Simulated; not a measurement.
# What other settings do to the phonons of InSe monolayer

Aim: a phonon run on InSe monolayer at the usual settings, then tests of other inputs against it.

Main program and level: unnamed code; DFT LDA, scalar-relativistic, plane waves, PAW.

### 1. Set-up

The cell holds 4 atoms: 2 In and 2 Se. Its edges and angles: a = 3.952 Å, b = 3.952 Å, c = 34.100 Å, α = 90.0°, β = 90.0°, γ = 120.0°. Vacuum lies along c.

Coordinates:

```cif
data_structure
_symmetry_space_group_name_H-M 'P 1'
_symmetry_Int_Tables_number 1
_cell_length_a 3.9520
_cell_length_b 3.9520
_cell_length_c 34.1000
_cell_angle_alpha 90.000
_cell_angle_beta 90.000
_cell_angle_gamma 120.000
_cell_volume 461.24
loop_
_atom_site_label
_atom_site_type_symbol
_atom_site_fract_x
_atom_site_fract_y
_atom_site_fract_z
_atom_site_occupancy
In1 In 0.33333 0.66667 0.36272 1
In2 In 0.33333 0.66667 0.28244 1
Se3 Se 0.66667 0.33333 0.40013 1
Se4 Se 0.66667 0.33333 0.24504 1
```

### 2. Linear response at the zone centre

The cell comes from relaxations at this level that are not shown. The zone centre comes first: it holds the modes that light can see, as far as symmetry allows. The response to a homogeneous field gives the Born charges and the dielectric tensor, and its change with displacement the Raman tensors.

The input, input.yaml:

```yaml
crystal:
  lattice:
    - [3.952043777, 0.0, 0.0]
    - [-1.9760218885, 3.4225703077, 0.0]
    - [0.0, 0.0, 34.09996]
  atoms:
    - { symbol: In, position: [0.3333333333, 0.6666666667, 0.3627224838] }
    - { symbol: In, position: [0.3333333333, 0.6666666667, 0.2824395633] }
    - { symbol: Se, position: [0.6666666667, 0.3333333333, 0.4001266645] }
    - { symbol: Se, position: [0.6666666667, 0.3333333333, 0.2450353826] }
  periodic: [true, true, false]
kpoints:
  mp_grid: { grid: [9, 9, 1] }
hamiltonian:
  xc: lda
scf:
  occupations: { method: fixed }
output:
  eigenvalues: true
phonons:
  method: dfpt
  dielectric: true
  raman: true
```

Started as:

```bash
$ dft run input.yaml --threads 8 --pin off --max-ram 14336MiB --backend cpu --events-out ev --progress --plain --runs-dir out
```

Numbers of over 12 decimals in the logs are rounded to 6 here.

Log:

```text
Warning: phonons.dielectric: true without phonons.rigid_motions: the static dielectric tensor ε⁰ will be withheld (ε∞, Z* and the rows of modes are given); for a crystal or a slab, whose only rigid motions are the translations, set phonons.rigid_motions: translations
Warning: crystal.symmetry: narrowed to the stabiliser of the run's FFT grids — unitary ops 12 → 6. A phonons.method: dfpt run fills in the rows of the dynamical matrix that it does not solve by its symmetry operations, which is exact only for operations that map its FFT grids onto themselves: filled in by any other, the frequencies could depend on the order in which like atoms are typed, or, by more than the grids' own error, on where the crystal sits among the grids' points. Excluded: 6 operations. The run can therefore solve more perturbations, solve them on more k-points, or both, and cost more. [rest of the remark cut]
Engine: dft, aarch64-unknown-linux-gnu
Pseudopotentials: kind: paw
Pseudopotential: In, paw, valence charge 13, recommended cutoff 420 eV (normal), In.paw
Pseudopotential: Se, paw, valence charge 16, recommended cutoff 420 eV (normal), Se.paw
Functional definition: SPW92
  exchange = slater_x
  correlation = pw_c
Crystal: 4 atoms, lattice volume = 461.241 Å³
Basis set: ecut = 420 eV, 9137 PW (Γ), exchange–correlation on 54×54×480 points (8 copies of the dense FFT grid, shifted against one another)
Bands: 35, of which v1, the nominal top of the filled ones, is band 29 counted from 1 (28 counted from 0)
Symmetry: 12 space group operations
k-points: 25 of 81 (irreducible under 2 space group operations, time reversal used)
Non-local potential: In, projectors of the file, l = 0: 2, l = 1: 2, l = 2: 2, l = 3: 2
Non-local potential: Se, projectors of the file, l = 0: 2, l = 1: 2, l = 2: 3, l = 3: 1
PAW form: soft (Blöchl's): semilocal exchange-correlation on the pseudo side does not see the compensation charge
PAW frozen core: In, regenerated for the run's functional, and the local potential with it (the file was generated under x = pbe(κ = 0.804, μ = 0.219515), c = pbe(β = 0.066725))
PAW frozen core: Se, regenerated for the run's functional, and the local potential with it (the file was generated under x = pbe(κ = 0.804, μ = 0.219515), c = pbe(β = 0.066725))
PAW one-centre angular grid: In, 590 points (default); XC on 64 Gauss nodes
PAW one-centre angular grid: Se, 590 points (default); XC on 64 Gauss nodes
Initial density: superposition of atomic densities (neutral atoms: chi_scale 0, normalization atom), corrected by the library's trained network
Initial wavefunctions: pseudopotential atomic-orbital guess
Functional: x = slater, c = lda
SCF iter   1: F=—  HF=-21682.626460 eV  |F-HF|=—  |Δ(HF+E_count)|=         —  Δρ=3.54e-3  dr2=7.74e-2  ethr=1.77e-3  ⟨swp⟩=6.8  Hψ=3613  notcnv=0  defer=100
preconditioner: auto → Resta (q_TF=auto, 1.931 Å⁻¹)  ε∞=1.6  [insulator: Δε(μ)=1.664 eV  Ē_g=13.900 eV  n_scr=62 (ndim 8)  ℏωp=10.7 eV  f_vac=0.741  ε∞_Penn≈1.6  vacuum switching on, ρ_ref=1.4e-2 e/Å³]
SCF iter   2: F=—  HF=-21682.613223 eV  |F-HF|=—  |Δ(HF+E_count)|=   1.32e-2  Δρ=1.60e-3  dr2=3.06e-2  ethr=1.33e-4  ⟨swp⟩=4.0  Hψ=1826  notcnv=0  defer=100
SCF iter   3: F=—  HF=-21682.608296 eV  |F-HF|=—  |Δ(HF+E_count)|=   4.93e-3  Δρ=8.39e-4  dr2=3.81e-3  ethr=5.28e-5  ⟨swp⟩=4.1  Hψ=1408  notcnv=0  defer=100
SCF iter   4: F=—  HF=-21682.607876 eV  |F-HF|=—  |Δ(HF+E_count)|=   4.20e-4  Δρ=3.31e-4  dr2=3.59e-4  ethr=6.57e-6  ⟨swp⟩=2.8  Hψ=1324  notcnv=0  defer=100
SCF iter   5: F=—  HF=-21682.607869 eV  |F-HF|=—  |Δ(HF+E_count)|=   7.06e-6  Δρ=6.17e-5  dr2=1.24e-5  ethr=6.19e-7  ⟨swp⟩=2.1  Hψ=1303  notcnv=0  defer=100
SCF iter   6: F=—  HF=-21682.607866 eV  |F-HF|=—  |Δ(HF+E_count)|=   3.21e-6  Δρ=1.18e-5  dr2=5.66e-7  ethr=2.13e-8  ⟨swp⟩=3.4  Hψ=1861  notcnv=0  defer=100
SCF iter   7: F=—  HF=-21682.607906 eV  |F-HF|=—  |Δ(HF+E_count)|=   4.03e-5  Δρ=2.42e-6  dr2=2.37e-8  ethr=9.76e-10  ⟨swp⟩=2.9  Hψ=1618  notcnv=0  defer=98
SCF iter   8: F=—  HF=-21682.607906 eV  |F-HF|=—  |Δ(HF+E_count)|=   4.99e-9  Δρ=3.81e-7  dr2=7.41e-10  ethr=4.09e-11  ⟨swp⟩=3.0  Hψ=1910  notcnv=0  defer=98
SCF iter   9: F=—  HF=-21682.607906 eV  |F-HF|=—  |Δ(HF+E_count)|=  5.24e-10  Δρ=1.34e-7  dr2=1.23e-10  ethr=1.00e-12  ⟨swp⟩=27.0  Hψ=8956  notcnv=0
SCF iter  10: F=-21682.607906 eV  HF=-21682.607906 eV  |F-HF|=1.24e-10  |Δ(HF+E_count)|=  9.46e-11  Δρ=2.61e-8  dr2=3.84e-12  ethr=1.00e-12  ⟨swp⟩=8.0  Hψ=4382  notcnv=0
SCF 1 converged in 10 iterations: F = -21682.607906 eV  dr2 = 3.84e-12
  greatest PAW one-centre occupation: 1.000 electrons in one spin orbital (limit 2), on the Se atom at site 2 (counted from 0), in its partial waves of l = 2
NSCF: frozen V_eff on 2 k-points
DFPT response loops at Γ: preconditioner auto → none (the input reference at scf.mixing.eps_inf says where Resta's filter doesn't serve); β = 0.50; Broyden in place of MSR1
── the response to a field inside a basis, on 16×16×2 k-points: an SCF that follows is theirs, and a resumed run solves both again ──
Bands: 30, of which v1, the nominal top of the filled ones, is band 29 counted from 1 (28 counted from 0)
k-points: 136
Initial density: handed on by an earlier stage of this run
Initial wavefunctions: pseudopotential atomic-orbital guess (no wavefunctions were taken with the density)
Eigensolver: Dense (136 Hₖ)
SCF iter   1: F=—  HF=-21682.580340 eV  |F-HF|=—  |Δ(HF+E_count)|=         —  Δρ=5.63e-5  dr2=5.70e-6  ethr=1.00e-1
preconditioner: auto → Resta (q_TF=auto, 1.931 Å⁻¹)  ε∞=1.8  [insulator: Δε(μ)=1.710 eV  Ē_g=12.075 eV  n_scr=62 (ndim 8)  ℏωp=10.7 eV  f_vac=0.740  ε∞_Penn≈1.8  vacuum switching on, ρ_ref=1.1e-2 e/Å³]
SCF iter   2: F=—  HF=-21682.580341 eV  |F-HF|=—  |Δ(HF+E_count)|=   5.73e-7  Δρ=2.85e-5  dr2=1.48e-6  ethr=9.83e-9
SCF iter   3: F=—  HF=-21682.580342 eV  |F-HF|=—  |Δ(HF+E_count)|=   6.45e-7  Δρ=6.68e-6  dr2=2.99e-7  ethr=2.55e-9
SCF iter   4: F=—  HF=-21682.580342 eV  |F-HF|=—  |Δ(HF+E_count)|=   1.08e-8  Δρ=2.01e-6  dr2=1.05e-7  ethr=5.15e-10
SCF iter   5: F=—  HF=-21682.580342 eV  |F-HF|=—  |Δ(HF+E_count)|=   1.51e-8  Δρ=5.73e-7  dr2=1.83e-9  ethr=1.80e-10
SCF iter   6: F=-21682.580342 eV  HF=-21682.580342 eV  |F-HF|=1.53e-10  |Δ(HF+E_count)|=   1.62e-9  Δρ=1.23e-7  dr2=7.34e-11  ethr=3.15e-12
SCF 1 converged in 6 iterations: F = -21682.580342 eV  dr2 = 7.34e-11
  greatest PAW one-centre occupation: 1.000 electrons in one spin orbital (limit 2), on the Se atom at site 3 (counted from 0), in its partial waves of l = 2
DFPT response loops at Γ: mixed as the last ones told, above
DFPT response loops at Γ: mixed as the last ones told, above
SCF converged after 10 iterations
Free energy (F): -21682.607906 eV
Harris-Foulkes:  -21682.607906 eV  (|F-HF|=1.24e-10)
Internal energy: -21682.607906 eV  (E = F + TS)
E sigma→0 (E₀):  -21682.607906 eV
Fermi energy:    -6.190639 eV
--- Per-component energies (eV) ---
  E_band       = -1651.655618
  E_kinetic    = 726.788041
  E_local      = -142297.523881  (includes V_loc(G=0)·N_el)
  E_nonlocal   = -437.926227
  E_hartree    = 70468.071773
  E_xc         = -633.966671
  E_vxc        = -398.827515  (∫ρ·V_xc dr)
  E_paw        = -11685.189642  (= ΣΔE_a)
  E_vpaw       = -180.308534  (= ΣTr[D̂ρ^β])
  E_aug_tail   = -0.001158  (compensation charges beyond the density's cutoff)
  E_ewald      = 62172.136061
  E_core_change = 5.003797  (= ΣΔE_core)
  E_smearing   = -0.000000  (= −TS)
  E_closure    = 0.000000  (closes the sum)
  Σ components = -21682.607906   (vs F -21682.607906, Δ=0.00e0)
--- Band table (eV; the first three rows and the last of 25) ---
  k-point 0: bands = [... 25 lower, -6.5955, -6.5107, -6.5107, -6.2834, -4.5187, -3.3377, -1.0384 (-1.0384°), -1.0384 (-1.0384°), ... 2 higher]
  k-point 1: bands = [... 25 lower, -7.2090, -6.7610, -6.6562, -6.2078, -3.8861, -2.7013, -1.6754 (-1.6754°), -0.9078 (-0.9078°), ... 2 higher]
  k-point 2: bands = [... 25 lower, -7.9395, -7.1334, -6.9876, -6.2205, -3.3022, -3.0963, -1.3118 (-1.3118°), -1.1728 (-1.1728°), ... 2 higher]
  k-point 24: bands = [... 25 lower, -8.5762, -8.2666, -7.7559, -6.6348, -3.1105, -2.9189, -2.0874, -0.7393, ... 2 higher]
  ° read free of the cell's end (the report's vacuum.weakly_bound_levels)
--- Phonons (Γ-DFPT): 8 representative perturbations + reference, on 25 of 81 k-points (Σ response iterations 30) ---
  ASR residual: 9.401e-5 → 0.000e0 eV/Å²; symmetrization residual: 8.619e-5 eV/Å²
  The last average, over the group as it would stand without the narrowing to the FFT grids, took up to 4.331e-5 eV/Å² of the zone centre's force constants
  ASR residual per site (eV/Å²): 9.40e-5 4.14e-5 8.84e-5 1.74e-5
  Γ frequencies (cm⁻¹): 0.00 0.00 0.00 37.22 37.22 109.63 175.72 175.72 179.72 179.72 203.68 232.16
  ε∞ (high-frequency dielectric tensor):
        2.752863     0.000000     0.000000
        0.000000     2.752863     0.000000
        0.000000     0.000000     1.211111
  α∞ (the layer's polarisability for a field applied outside it; Å, Gaussian; ε∞ is over the cell's 34.100 Å):
        4.756550     0.000000     0.000000
        0.000000     4.756550     0.000000
        0.000000     0.000000     0.572870
  ε⁰ (static dielectric tensor): not given — the deck does not say what the cell's rigid motions are, and on a molecule in a box or a wire the rigid rotations would enter the sum over the modes at Γ. For a crystal or a slab, whose only rigid motions are the translations, set phonons.rigid_motions: translations.
  Born effective charges Z* (e; rows j = field, columns β = displacement):
    site 0:
         2.33933   -0.00000    0.00000
        -0.00000    2.33933   -0.00000
        -0.00000    0.00000    0.16257
    site 1:
         2.33933   -0.00000   -0.00000
         0.00000    2.33933    0.00000
         0.00000   -0.00000    0.16257
    site 2:
        -2.33933    0.00000   -0.00000
         0.00000   -2.33933   -0.00000
         0.00000   -0.00000   -0.16257
    site 3:
        -2.33933    0.00000    0.00000
         0.00000   -2.33933    0.00000
        -0.00000    0.00000   -0.16257
  Z* charge neutrality: 5.154e-3 e pre-enforcement
  solved inside a basis spanned on kpoints, on 16×16×2 k-points transformed towards the longest dipole: ε∞ is read to err by 1.0e-2, Z* by 1.9e-2 e (field_mesh: kpoints solves on kpoints); Z* is corrected for what the basis lacks
  Raman tensors (in the event stream and the table raman_tensors.tsv): an entry may err by 2.9e-1 Å², one of the second-order susceptibility by 4.2e-1 pm/V (basis, points and sum rule); their sum over the sites missed zero by 9.157e-5 Å² ahead of its enforcement
  optical modes at Γ without the LO–TO term, one row a degenerate level:
      ω (cm⁻¹)  modes    IR ((D/Å)²/amu)  static Raman (Å⁴/amu)  depolarisation
         37.22      2             0.0000                 0.2690           0.750
        109.63      1             0.0000                51.8742           0.093
        175.72      2             0.0000                 0.3375           0.750
        179.72      2            10.7933                 1.4537           0.750
        203.68      1             0.0261                 0.0000               —
        232.16      1             0.0000               170.2984           0.118
```

Run time: 19 min. Hardware: 8 threads of Arm Neoverse V1, shared host; peak memory 5.4 GiB.

This step gave:

- gap on the k-mesh: 1.672 eV
- sum-rule residual before enforcement: 9.40e-5 eV/Å²
- miss of the charge sum rule: 0.005154 e
- estimated error of the dielectric tensor: 0.01020
- estimated error of the Born charges: 0.01865 e
- point group: -6m2
- area per atom: 3.382 Å²
- highest optical mode at the zone centre (no LO-TO term): 232.2 cm⁻¹
- lowest optical zone-centre mode: 37.22 cm⁻¹
- largest Born charge (third of the trace): 1.614 e

Without the LO-TO term. Patterns of degenerate modes are one choice out of their space. Modes at Γ, with each element's share of the kinetic energy:

```
mode  frequency (cm⁻¹)  symmetry  In %  Se %
   1               0.0  acoustic    59    41
   2               0.0  acoustic    59    41
   3               0.0  acoustic    59    41
   4              37.2       E''    62    38
   5              37.2       E''    62    38
   6             109.6       A1'    30    70
   7             175.7       E''    38    62
   8             175.7       E''    38    62
   9             179.7        E'    41    59
  10             179.7        E'    41    59
  11             203.7      A2''    41    59
  12             232.2       A1'    70    30
```

Displacements in mode 5 (37.2 cm⁻¹), the largest set to 1:
```
In1  0.00 -1.00  0.00
In2  0.00  1.00  0.00
Se3  0.00 -0.95  0.00
Se4  0.00  0.95  0.00
```

Displacements in mode 12 (232.2 cm⁻¹), the largest set to 1:
```
In1  0.00  0.00  1.00
In2  0.00  0.00 -1.00
Se3  0.00  0.00 -0.79
Se4  0.00  0.00  0.79
```

Before it was imposed, the acoustic sum rule was missed by 9.4e-5 eV/Å² and the charge sum rule by 0.0052 e. Small misses are needed for a sound result but don't prove that mesh and cutoff are converged. The lowest optical mode is real, 37.2 cm⁻¹.

### 3. Response at finite wavevector

Stability and thermal properties need the whole zone. Linear response on a 3×3×1 q mesh gives force constants as far as a supercell of that size would, and the tensors from the zone-centre run are typed in so that the long-range dipole term is interpolated apart.

input.yaml, the sections that differ from step 2:

```yaml
phonons:
  method: dfpt
  qmesh: [3, 3, 1]
  temperatures: { t_max: 1000, t_step: 50 }
  qpath:
    path:
      - [0.0, 0.0, 0.0]
      - [0.5, 0.0, 0.0]
      - [0.33333333, 0.33333333, 0.0]
      - [0.0, 0.0, 0.0]
    npoints: 10
  isolated: true
  non_analytic_term:
    high_frequency_dielectric_tensor: [[2.7529, 0.0, 0.0], [0.0, 2.7529, 0.0], [0.0, 0.0, 1.2111]]
    born_effective_charges:
      - { species: In, tensor: [[2.3393, 0.0, 0.0], [0.0, 2.3393, 0.0], [0.0, 0.0, 0.1626]] }
      - { species: In, tensor: [[2.3393, 0.0, 0.0], [0.0, 2.3393, 0.0], [0.0, 0.0, 0.1626]] }
      - { species: Se, tensor: [[-2.3393, 0.0, 0.0], [0.0, -2.3393, 0.0], [0.0, 0.0, -0.1626]] }
      - { species: Se, tensor: [[-2.3393, 0.0, 0.0], [0.0, -2.3393, 0.0], [0.0, 0.0, -0.1626]] }
    source: "zone-centre run at this cell"
# crystal, kpoints, hamiltonian, scf, output: as in step 2
```

Log:

```text
Warning: phonons: the dynamical matrix that this run interpolates holds no multipole term above the dipole-dipole one, and a site of this crystal is no centre of inversion, so its interpolated transverse optical and acoustic branches and sound speeds can stay off near Gamma, and the density of states and the thermodynamics with them. What a run solves at a wave vector of phonons.qpoints, Gamma apart, where the deck admits one, is free of this, and under fd what a larger phonons.supercell samples
[...]
Crystal: 4 atoms, lattice volume = 461.241 Å³
Basis set: ecut = 420 eV, 9137 PW (Γ), exchange–correlation on 54×54×480 points (8 copies of the dense FFT grid, shifted against one another)
Bands: 35, of which v1, the nominal top of the filled ones, is band 29 counted from 1 (28 counted from 0)
Symmetry: 12 space group operations
k-points: 12 of 81 (irreducible under 6 space group operations, time reversal used)
[...]
SCF iter   1: F=—  HF=-21682.626737 eV  |F-HF|=—  |Δ(HF+E_count)|=         —  Δρ=3.55e-3  dr2=7.85e-2  ethr=1.77e-3  ⟨swp⟩=6.8  Hψ=1725  notcnv=0  defer=48
[...]
SCF iter  10: F=-21682.607906 eV  HF=-21682.607906 eV  |F-HF|=3.27e-11  |Δ(HF+E_count)|=  1.56e-10  Δρ=3.71e-8  dr2=8.81e-12  ethr=1.00e-12  ⟨swp⟩=24.8  Hψ=3730  notcnv=0
SCF 1 converged in 10 iterations: F = -21682.607906 eV  dr2 = 8.81e-12
[...]
NSCF: frozen V_eff on 12 k-points
[...]
DFPT response loops at q = (0, 0, 0) (fractional): preconditioner auto → none (the input reference at scf.mixing.eps_inf says where Resta's filter doesn't serve); β = 0.50; Broyden in place of MSR1
[...]
SCF converged after 10 iterations
Free energy (F): -21682.607906 eV
[...]
Internal energy: -21682.607906 eV  (E = F + TS)
E sigma→0 (E₀):  -21682.607906 eV
Fermi energy:    -6.190640 eV
[...]
--- Band table (eV; the first three rows and the last of 12) ---
  k-point 0: bands = [... 25 lower, -6.5955, -6.5108, -6.5108, -6.2834, -4.5187, -3.3377, -1.0384 (-1.0384°), -1.0384 (-1.0384°), ... 2 higher]
  k-point 1: bands = [... 25 lower, -7.2090, -6.7610, -6.6562, -6.2078, -3.8861, -2.7013, -1.6754 (-1.6754°), -0.9078 (-0.9078°), ... 2 higher]
  k-point 2: bands = [... 25 lower, -7.9395, -7.1334, -6.9876, -6.2205, -3.3022, -3.0963, -1.3119 (-1.3118°), -1.1728 (-1.1728°), ... 2 higher]
  k-point 11: bands = [... 25 lower, -9.1084, -7.9988, -7.4936, -7.3358, -3.6800, -2.9050, -2.0907, -1.1624, ... 2 higher]
  ° read free of the cell's end (the report's vacuum.weakly_bound_levels)
--- Phonons (Γ-DFPT): 8 representative perturbations + reference (Σ response iterations 30) ---
  ASR residual: 1.390e-4 → 0.000e0 eV/Å²; symmetrization residual: 8.246e-5 eV/Å²
[...]
ASR residual per site (eV/Å²): 7.41e-5 1.39e-4 5.27e-5 4.27e-5
[...]
--- Phonons (arbitrary-q DFPT): 3 irreducible q on the 3×3×1 mesh ---
  q = [0.0000, 0.0000, 0.0000] (star 1, of the zone-centre solve; hermiticity 1.34e-5, symmetrization 4.64e-13, taken by the last average 2.40e-6): -0.00 0.00 0.00 37.22 37.22 109.63 175.72 175.72 179.72 179.72 203.68 232.16
  q = [0.0000, 0.3333, 0.0000] (star 6, 12 solved perturbations on 45 of 81 k-point pairs; hermiticity 1.58e-5, symmetrization 3.91e-10, taken by the last average 3.03e-6): 39.05 42.52 58.76 60.39 87.11 119.53 177.38 178.78 181.48 199.88 200.21 229.24
  q = [0.3333, 0.3333, 0.0000] (star 2, 8 solved perturbations in 256 linear systems a pass and spin channel, the states on 45 of 81 k-point pairs; hermiticity 8.95e-6, symmetrization 3.08e-6, taken by the last average 3.24e-6): 45.08 45.60 76.10 87.85 89.05 124.19 182.09 185.56 189.13 191.29 195.04 226.65
  sum rule: each row above includes the acoustic sum rule's correction from the zone centre's row sums; it moved no ω² by more than (0.57 cm⁻¹)²
  mesh force constants: q→R imaginary residual 0.00e0; ASR residual 1.390e-4 → 0.000e0 eV/Å²; symmetrization residual 8.882e-15 eV/Å²
  interpolated dispersion: 31 rows × 12 modes
  density of states and harmonic sums: on the 18×18×1 q-mesh, interpolated from the force constants of a 3×3×1 supercell (with the dipole–dipole term of supplied tensors)
  largest difference from the sums on the solved wave vectors: F 9.00e-2 eV, S 1.15e-4 and C_V 2.47e-5 eV/K
  zero-point energy: 0.097374 eV/cell   skipped modes (ω ≤ 0): 5, of them read as no rigid motion or as one in doubt: 2 (3.704e-2 modes/cell left out, lowest -6.33 cm⁻¹)   left out of the sums: 3.86e-3 of the cell's modes: C_V's classical limit lies that fraction below 3 k_B per atom; for a crystal, a wire or a layer, F and S can be off by more, and a phonons.interpolated_qmesh denser along its periods is the remedy for the sampling
```

Run time: 4.6 min. Hardware: 8 threads; peak memory 2.6 GiB.

Numbers from this step:

- sum-rule residual before enforcement: 1.39e-4 eV/Å²
- lowest frequency on the path: -6.409 cm⁻¹
- highest frequency on the path or at a solved wavevector: 232.2 cm⁻¹
- lowest mode on the q mesh (acoustic modes at Γ apart): 37.22 cm⁻¹

Frequencies (cm⁻¹) solved at each irreducible wavevector; negative means imaginary. Frequencies by wavevector, by row:

```
q in reciprocal lattice units  star  mode 1  mode 2  mode 3  mode 4  mode 10  mode 11  mode 12
                        0 0 0     1       0       0       0    37.2    179.7    203.7    232.2
                   0 0.3333 0     6      39    42.5    58.8    60.4    199.9    200.2    229.2
              0.3333 0.3333 0     2    45.1    45.6    76.1    87.8    191.3      195    226.7
```

Symmetry leaves 3 wavevectors to solve. The lowest mode among them, the acoustic zeros apart, lies at Γ and is real, 37.2 cm⁻¹. Between them the interpolated path dips to 6i cm⁻¹.

(Continued in part 2 of 2.)

[Logs are printed without paths, hosts, clocks, repeated set-up lines and the standing remarks that a program may print on its own settings, such as how far it seeks lower states.]

[Hosts, paths, dates, database ids (printed as entryN), source tags and the programs' standing remarks are cut or masked in the printed files.]
